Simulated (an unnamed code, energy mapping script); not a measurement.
# Spin model of CrN in the zinc-blende structure from collinear orders, part 3 of 4

How strongly do the moments of CrN in the zinc-blende structure couple under PBE+U (3.85 eV)? The plan is to run several orders and fit a Heisenberg model.

PBE with U = 3.85 eV on Cr d, ortho-atomic projectors; plane waves, U on orthogonalised atomic orbitals unless named otherwise, collinear spin, no spin–orbit coupling.

So far. Step 4 (Parallel start in cell A (4 atoms)): The run ends ferromagnetic. Step 5 (Compensated +− start in cell A (4 atoms)): The run ends antiferromagnetic, 283.44 meV a magnetic atom above the parallel order of its cell, a difference that unlike orbital or electronic states can set, not exchange alone (energies taken at zero occupation width, not the printed F).

## 6. Parallel start in cell B (4 atoms)

The parallel order again, as the reference for this cell.

This run holds the same structure in another cell (c 5.624 → 4.592 Å, α 73.2 → 90.0°, β 73.2 → 90.0°, γ 60.0 → 90.0°).

input.yaml reads:

```yaml
crystal:
  lattice:
    - [0.0, -2.295917389, -2.295917389]
    - [0.0, 2.295917389, -2.295917389]
    - [4.591834778, 0.0, 0.0]
  atoms:
    - { symbol: Cr, position: [0.5, 0.5, 0.5], spin: 3.0 }
    - { symbol: Cr, position: [0.0, 0.0, 0.0], spin: 3.0 }
    - { symbol: "N", position: [0.0, 0.5, 0.75] }
    - { symbol: "N", position: [0.5, 0.0, 0.25] }
magnetization:
  spin_polarized: true
kpoints:
  mp_grid: { grid: [11, 11, 8] }
hamiltonian:
  xc: pbe
  hubbard:
    sites:
      - { species: Cr, l: d, u_eff: 3.85 }
      - { site: 0, l: d, u_eff: 3.85, starting_ns: [{ spin: up, occupation_matrix: cr1_major }, { spin: down, occupation_matrix: cr1_minor }] }
      - { site: 1, l: d, u_eff: 3.85, starting_ns: [{ spin: up, occupation_matrix: cr1_major }, { spin: down, occupation_matrix: cr1_minor }] }
    projectors: ortho-atomic
    occupation_matrices:
      cr1_major:
        matrix:
          - [0.939, 0.0, 0.0, 0.0, 0.0]
          - [0.0, 0.716, 0.0, 0.0, 0.0]
          - [0.0, 0.0, 0.716, 0.0, 0.0]
          - [0.0, 0.0, 0.0, 0.939, 0.0]
          - [0.0, 0.0, 0.0, 0.0, 0.716]
      cr1_minor:
        matrix:
          - [0.068, 0.0, 0.0, 0.0, 0.0]
          - [0.0, 0.145, 0.0, 0.0, 0.0]
          - [0.0, 0.0, 0.145, 0.0, 0.0]
          - [0.0, 0.0, 0.0, 0.068, 0.0]
          - [0.0, 0.0, 0.0, 0.0, 0.145]
scf:
  occupations: { method: fermi_dirac, width: 0.03 }
output:
  eigenvalues: true
```

Launch:

```
> dft run input.yaml --threads 4 --pin off --max-ram 8192MiB --backend cpu --events-out ev --progress --plain --runs-dir out
```

Numbers of over 12 decimals in the logs are rounded to 6 here.

The log of the run:

```text
[...]
Crystal: 4 atoms, lattice volume = 48.409 Å³
Basis set: ecut = 420 eV, 927 PW (Γ)
Bands: 27, of which v1, the nominal top of the filled ones, is band 19 counted from 1 (18 counted from 0)
Symmetry: 16 space group operations
[...]
k-points: 105 of 968 (time reversal used)
[...]
Starting moments: Σ|m| = 6 μB on 2 of 4 sites
[...]
k-point 1 ↑: bands = [... 15 lower, 7.9254, 8.4849, 8.5371, 8.6179, 9.0106, 11.2075, 11.5980, 11.5980, ... 4 higher]
  k-point 2 ↑: bands = [... 15 lower, 7.6161, 8.3760, 8.3868, 8.5908, 8.9531, 11.9188, 12.0990, 12.0990, ... 4 higher]
  k-point 104 ↓: bands = [... 15 lower, 8.2953, 13.0098, 13.0098, 14.5699, 14.5699, 15.7007, 15.7007, 15.9654, ... 4 higher]
Occupation matrices written to <dir>
[key lines of the parts left out:]
SCF converged after 17 iterations
Magnetization: 6.0000 μB (22.0000 up, 16.0000 down)
Free energy (F): -7519.286518 eV
Fermi energy:    11.732497 eV
```

Elapsed: 15 s, on 4 threads of Arm Neoverse V1, shared host; peak memory 0.56 GiB.

The run ends ferromagnetic. For each magnetic atom its energy differs from the parallel run of the first cell by -1.43 meV, an error that one common reference would have brought in.

## 7. Order 4: compensated +−, cell B of 4 atoms

This order reverses 8 of the 12 neighbours at 3.25 Å, 0 of the 6 neighbours at 4.59 Å and 16 of the 24 neighbours at 5.62 Å, counted for an average magnetic atom.

Changes to input.yaml since step 6:

```diff
@@ -7,3 +7,3 @@
     - { symbol: Cr, position: [0.5, 0.5, 0.5], spin: 3.0 }
-    - { symbol: Cr, position: [0.0, 0.0, 0.0], spin: 3.0 }
+    - { symbol: Cr, position: [0.0, 0.0, 0.0], spin: -3.0 }
     - { symbol: "N", position: [0.0, 0.5, 0.75] }
@@ -20,3 +20,3 @@
       - { site: 0, l: d, u_eff: 3.85, starting_ns: [{ spin: up, occupation_matrix: cr1_major }, { spin: down, occupation_matrix: cr1_minor }] }
-      - { site: 1, l: d, u_eff: 3.85, starting_ns: [{ spin: up, occupation_matrix: cr1_major }, { spin: down, occupation_matrix: cr1_minor }] }
+      - { site: 1, l: d, u_eff: 3.85, starting_ns: [{ spin: up, occupation_matrix: cr1_minor }, { spin: down, occupation_matrix: cr1_major }] }
     projectors: ortho-atomic
```

The log of the run:

```text
[...]
Crystal: 4 atoms, lattice volume = 48.409 Å³
Basis set: ecut = 420 eV, 927 PW (Γ)
Bands: 27, of which v1, the nominal top of the filled ones, is band 19 counted from 1 (18 counted from 0)
Symmetry: 8 space group operations
[...]
k-points: 105 of 968 (time reversal used)
[...]
Starting moments: Σ|m| = 6 μB on 2 of 4 sites
[...]
k-point 1 ↑: bands = [... 15 lower, 8.4091, 8.4091, 9.4568, 11.0003, 12.7394, 12.7394, 14.0729, 15.0547, ... 4 higher]
  k-point 2 ↑: bands = [... 15 lower, 8.2939, 8.2939, 9.1068, 11.5327, 12.9803, 12.9803, 14.6370, 15.1165, ... 4 higher]
  k-point 104 ↓: bands = [... 15 lower, 8.2301, 9.1762, 9.6272, 10.0506, 10.4751, 11.3331, 13.9650, 13.9725, ... 4 higher]
Occupation matrices written to <dir>
[key lines of the parts left out:]
SCF converged after 14 iterations
Magnetization: 0.0000 μB (19.0000 up, 19.0000 down)
Free energy (F): -7518.504667 eV
Fermi energy:    11.374337 eV
```

The job ended after 6.2 s (4 threads; peak memory 0.54 GiB; 24 s of CPU time).

The run ends antiferromagnetic, 391.06 meV a magnetic atom above the parallel order of its cell, a difference that unlike orbital or electronic states can set, not exchange alone (energies taken at zero occupation width, not the printed F).

## 8. Parallel start in cell C (6 atoms)

The parallel order again, as the reference for this cell.

input.yaml reads:

```yaml
crystal:
  lattice:
    - [0.0, 2.295917389, 2.295917389]
    - [0.0, 2.295917389, -2.295917389]
    - [-6.887752167, -2.295917389, 0.0]
  atoms:
    - { symbol: Cr, position: [0.0, 0.0, 0.0], spin: 3.0 }
    - { symbol: Cr, position: [0.333333333, 0.333333333, 0.666666667], spin: 3.0 }
    - { symbol: Cr, position: [0.666666667, 0.666666667, 0.333333333], spin: 3.0 }
    - { symbol: "N", position: [0.416666667, 0.916666667, 0.833333333] }
    - { symbol: "N", position: [0.75, 0.25, 0.5] }
    - { symbol: "N", position: [0.083333333, 0.583333333, 0.166666667] }
magnetization:
  spin_polarized: true
kpoints:
  mp_grid: { grid: [11, 11, 11] }
hamiltonian:
  xc: pbe
  hubbard:
    sites:
      - { species: Cr, l: d, u_eff: 3.85 }
      - { site: 0, l: d, u_eff: 3.85, starting_ns: [{ spin: up, occupation_matrix: cr1_major }, { spin: down, occupation_matrix: cr1_minor }] }
      - { site: 1, l: d, u_eff: 3.85, starting_ns: [{ spin: up, occupation_matrix: cr1_major }, { spin: down, occupation_matrix: cr1_minor }] }
      - { site: 2, l: d, u_eff: 3.85, starting_ns: [{ spin: up, occupation_matrix: cr1_major }, { spin: down, occupation_matrix: cr1_minor }] }
    projectors: ortho-atomic
    occupation_matrices:
      cr1_major:
        matrix:
          - [0.939, 0.0, 0.0, 0.0, 0.0]
          - [0.0, 0.716, 0.0, 0.0, 0.0]
          - [0.0, 0.0, 0.716, 0.0, 0.0]
          - [0.0, 0.0, 0.0, 0.939, 0.0]
          - [0.0, 0.0, 0.0, 0.0, 0.716]
      cr1_minor:
        matrix:
          - [0.068, 0.0, 0.0, 0.0, 0.0]
          - [0.0, 0.145, 0.0, 0.0, 0.0]
          - [0.0, 0.0, 0.145, 0.0, 0.0]
          - [0.0, 0.0, 0.0, 0.068, 0.0]
          - [0.0, 0.0, 0.0, 0.0, 0.145]
scf:
  occupations: { method: fermi_dirac, width: 0.03 }
output:
  eigenvalues: true
```

The log of the run:

```text
[...]
Crystal: 6 atoms, lattice volume = 72.614 Å³
Basis set: ecut = 420 eV, 1403 PW (Γ)
Bands: 40, of which v1, the nominal top of the filled ones, is band 29 counted from 1 (28 counted from 0)
Symmetry: 24 space group operations
[...]
k-points: 126 of 1331 (time reversal used)
[...]
Starting moments: Σ|m| = 9 μB on 3 of 6 sites
[...]
k-point 1 ↑: bands = [... 25 lower, 8.3371, 8.5106, 8.5233, 8.8542, 8.9398, 12.0633, 12.2108, 12.2108, ... 7 higher]
  k-point 2 ↑: bands = [... 25 lower, 8.4446, 8.4845, 8.5365, 8.8064, 8.9745, 11.6815, 11.9258, 11.9258, ... 7 higher]
  k-point 125 ↓: bands = [... 25 lower, 12.9560, 12.9560, 14.7220, 14.7220, 15.5437, 15.6072, 15.6072, 15.7338, ... 7 higher]
Occupation matrices written to <dir>
[key lines of the parts left out:]
SCF converged after 17 iterations
Magnetization: 9.0000 μB (33.0000 up, 24.0000 down)
Free energy (F): -11278.927353 eV
Fermi energy:    11.739682 eV
```

The job ended after 36 s (4 threads; peak memory 0.83 GiB; 2.3 min of CPU time).

The run ends ferromagnetic. For each magnetic atom its energy differs from the parallel run of the first cell by -0.50 meV, an error that one common reference would have brought in.

## 9. Run 6 (uncompensated ++−; cell C, 6 atoms)

This order reverses 5.33 of the 12 neighbours at 3.25 Å, 1.33 of the 6 neighbours at 4.59 Å and 16 of the 24 neighbours at 5.62 Å, counted for an average magnetic atom.

Changes to input.yaml since step 8:

```diff
@@ -8,3 +8,3 @@
     - { symbol: Cr, position: [0.333333333, 0.333333333, 0.666666667], spin: 3.0 }
-    - { symbol: Cr, position: [0.666666667, 0.666666667, 0.333333333], spin: 3.0 }
+    - { symbol: Cr, position: [0.666666667, 0.666666667, 0.333333333], spin: -3.0 }
     - { symbol: "N", position: [0.416666667, 0.916666667, 0.833333333] }
@@ -23,3 +23,3 @@
       - { site: 1, l: d, u_eff: 3.85, starting_ns: [{ spin: up, occupation_matrix: cr1_major }, { spin: down, occupation_matrix: cr1_minor }] }
-      - { site: 2, l: d, u_eff: 3.85, starting_ns: [{ spin: up, occupation_matrix: cr1_major }, { spin: down, occupation_matrix: cr1_minor }] }
+      - { site: 2, l: d, u_eff: 3.85, starting_ns: [{ spin: up, occupation_matrix: cr1_minor }, { spin: down, occupation_matrix: cr1_major }] }
     projectors: ortho-atomic
```

The log of the run:

```text
[...]
Crystal: 6 atoms, lattice volume = 72.614 Å³
Basis set: ecut = 420 eV, 1403 PW (Γ)
Bands: 40, of which v1, the nominal top of the filled ones, is band 29 counted from 1 (28 counted from 0)
Symmetry: 8 space group operations
[...]
k-points: 126 of 1331 (time reversal used)
[...]
Starting moments: Σ|m| = 9 μB on 3 of 6 sites
[...]
k-point 1 ↑: bands = [... 25 lower, 8.3816, 8.6189, 9.1113, 11.0004, 12.4892, 12.4892, 13.2122, 13.8018, ... 7 higher]
  k-point 2 ↑: bands = [... 25 lower, 8.4157, 8.6182, 9.1992, 10.8312, 12.4067, 12.4067, 13.2313, 13.9256, ... 7 higher]
  k-point 125 ↓: bands = [... 25 lower, 9.9394, 10.1315, 10.6036, 11.7628, 12.2236, 14.1856, 14.1938, 14.6531, ... 7 higher]
Occupation matrices written to <dir>
[key lines of the parts left out:]
SCF converged after 46 iterations
Magnetization: 2.8609 μB (29.9304 up, 27.0696 down)
Free energy (F): -11278.146670 eV
Fermi energy:    11.509426 eV
```

The job ended after 2.9 min (4 threads; peak memory 2 GiB; 11 min of CPU time).

The run ends ferrimagnetic, 260.36 meV a magnetic atom above the parallel order of its cell, a difference that unlike orbital or electronic states can set, not exchange alone (energies taken at zero occupation width, not the printed F).

## 10. Run 7 (parallel; cell D, 6 atoms)

A new cell needs its own zero of energy.

This run holds the same structure in another cell (c 7.260 → 7.953 Å, α 102.9 → 90.0°, β 102.9 → 90.0°, γ 90.0 → 120.0°).

input.yaml reads:

```yaml
crystal:
  lattice:
    - [0.0, 2.295917389, 2.295917389]
    - [-2.295917389, 0.0, -2.295917389]
    - [-4.591834778, -4.591834778, 4.591834778]
  atoms:
    - { symbol: Cr, position: [0.0, 0.0, 0.0], spin: 3.0 }
    - { symbol: Cr, position: [0.333333333, 0.666666667, 0.666666667], spin: 3.0 }
    - { symbol: Cr, position: [0.666666667, 0.333333333, 0.333333333], spin: 3.0 }
    - { symbol: "N", position: [0.333333333, 0.666666667, 0.916666667] }
    - { symbol: "N", position: [0.666666667, 0.333333333, 0.583333333] }
    - { symbol: "N", position: [0.0, 0.0, 0.25] }
magnetization:
  spin_polarized: true
kpoints:
  mp_grid: { grid: [13, 13, 5] }
hamiltonian:
  xc: pbe
  hubbard:
    sites:
      - { species: Cr, l: d, u_eff: 3.85 }
      - { site: 0, l: d, u_eff: 3.85, starting_ns: [{ spin: up, occupation_matrix: cr1_major }, { spin: down, occupation_matrix: cr1_minor }] }
      - { site: 1, l: d, u_eff: 3.85, starting_ns: [{ spin: up, occupation_matrix: cr1_major }, { spin: down, occupation_matrix: cr1_minor }] }
      - { site: 2, l: d, u_eff: 3.85, starting_ns: [{ spin: up, occupation_matrix: cr1_major }, { spin: down, occupation_matrix: cr1_minor }] }
    projectors: ortho-atomic
    occupation_matrices:
      cr1_major:
        matrix:
          - [0.939, 0.0, 0.0, 0.0, 0.0]
          - [0.0, 0.716, 0.0, 0.0, 0.0]
          - [0.0, 0.0, 0.716, 0.0, 0.0]
          - [0.0, 0.0, 0.0, 0.939, 0.0]
          - [0.0, 0.0, 0.0, 0.0, 0.716]
      cr1_minor:
        matrix:
          - [0.068, 0.0, 0.0, 0.0, 0.0]
          - [0.0, 0.145, 0.0, 0.0, 0.0]
          - [0.0, 0.0, 0.145, 0.0, 0.0]
          - [0.0, 0.0, 0.0, 0.068, 0.0]
          - [0.0, 0.0, 0.0, 0.0, 0.145]
scf:
  occupations: { method: fermi_dirac, width: 0.03 }
output:
  eigenvalues: true
```

The log of the run:

```text
[...]
Crystal: 6 atoms, lattice volume = 72.614 Å³
Basis set: ecut = 420 eV, 1407 PW (Γ)
Bands: 40, of which v1, the nominal top of the filled ones, is band 29 counted from 1 (28 counted from 0)
Symmetry: 18 space group operations
[...]
k-points: 91 of 845 (time reversal used)
[...]
Starting moments: Σ|m| = 9 μB on 3 of 6 sites
[...]
k-point 1 ↑: bands = [... 25 lower, 8.5116, 8.6262, 8.6262, 8.9809, 8.9809, 10.9544, 12.4314, 13.6165, ... 7 higher]
  k-point 2 ↑: bands = [... 25 lower, 8.5044, 8.5310, 8.5310, 9.1095, 9.1095, 10.5467, 13.1708, 13.4434, ... 7 higher]
  k-point 90 ↓: bands = [... 25 lower, 13.4452, 13.5387, 14.6426, 14.7429, 14.8084, 15.4567, 15.5242, 15.5836, ... 7 higher]
Occupation matrices written to <dir>
[key lines of the parts left out:]
SCF converged after 17 iterations
Magnetization: 9.0000 μB (33.0000 up, 24.0000 down)
Free energy (F): -11278.926431 eV
Fermi energy:    11.746256 eV
```

Elapsed: 26 s, on 4 threads; peak memory 0.68 GiB.

The run ends ferromagnetic. For each magnetic atom its energy differs from the parallel run of the first cell by -0.24 meV, an error that one common reference would have brought in.

## 11. Run 8 (uncompensated ++−; cell D, 6 atoms)

This order reverses 4 of the 12 neighbours at 3.25 Å, 4 of the 6 neighbours at 4.59 Å and 12 of the 24 neighbours at 5.62 Å, counted for an average magnetic atom.

Changes to input.yaml since step 10:

```diff
@@ -8,3 +8,3 @@
     - { symbol: Cr, position: [0.333333333, 0.666666667, 0.666666667], spin: 3.0 }
-    - { symbol: Cr, position: [0.666666667, 0.333333333, 0.333333333], spin: 3.0 }
+    - { symbol: Cr, position: [0.666666667, 0.333333333, 0.333333333], spin: -3.0 }
     - { symbol: "N", position: [0.333333333, 0.666666667, 0.916666667] }
@@ -23,3 +23,3 @@
       - { site: 1, l: d, u_eff: 3.85, starting_ns: [{ spin: up, occupation_matrix: cr1_major }, { spin: down, occupation_matrix: cr1_minor }] }
-      - { site: 2, l: d, u_eff: 3.85, starting_ns: [{ spin: up, occupation_matrix: cr1_major }, { spin: down, occupation_matrix: cr1_minor }] }
+      - { site: 2, l: d, u_eff: 3.85, starting_ns: [{ spin: up, occupation_matrix: cr1_minor }, { spin: down, occupation_matrix: cr1_major }] }
     projectors: ortho-atomic
```

The log of the run:

```text
[...]
Crystal: 6 atoms, lattice volume = 72.614 Å³
Basis set: ecut = 420 eV, 1407 PW (Γ)
Bands: 40, of which v1, the nominal top of the filled ones, is band 29 counted from 1 (28 counted from 0)
Symmetry: 6 space group operations
[...]
k-points: 91 of 845 (time reversal used)
[...]
Starting moments: Σ|m| = 9 μB on 3 of 6 sites
[...]
k-point 1 ↑: bands = [... 25 lower, 8.4963, 9.0529, 9.0529, 11.4282, 13.2597, 13.5587, 13.5587, 13.9777, ... 7 higher]
  k-point 2 ↑: bands = [... 25 lower, 8.4447, 9.1081, 9.1081, 11.2487, 13.4503, 13.5880, 13.5880, 14.2305, ... 7 higher]
  k-point 90 ↓: bands = [... 25 lower, 10.0001, 10.7240, 11.0908, 11.8456, 12.8969, 13.6193, 14.4818, 14.6759, ... 7 higher]
Occupation matrices written to <dir>
[key lines of the parts left out:]
SCF converged after 21 iterations
Magnetization: 2.9828 μB (29.9914 up, 27.0086 down)
Free energy (F): -11278.380213 eV
Fermi energy:    11.480536 eV
```

Elapsed: 30 s, on 4 threads; peak memory 0.71 GiB; 2 min of CPU time.

The run ends ferrimagnetic, 182.14 meV a magnetic atom above the parallel order of its cell, a difference that unlike orbital or electronic states can set, not exchange alone (energies taken at zero occupation width, not the printed F).

(Part 3 of 4 ends here.)

[Logs and program files are shortened in this print: banners, set-up blocks, solver, clock and traceback lines can be left out without a mark of their own.]

[Logs are printed without paths, hosts, clocks, repeated set-up lines and the standing remarks that a program may print on its own settings, such as how far it seeks lower states.]

[Hosts, paths, dates, database ids (printed as entryN), source tags and the programs' standing remarks are cut or masked in the printed files.]

[Where a cell is said to come from a database of computed structures, the database is the Materials Project.]
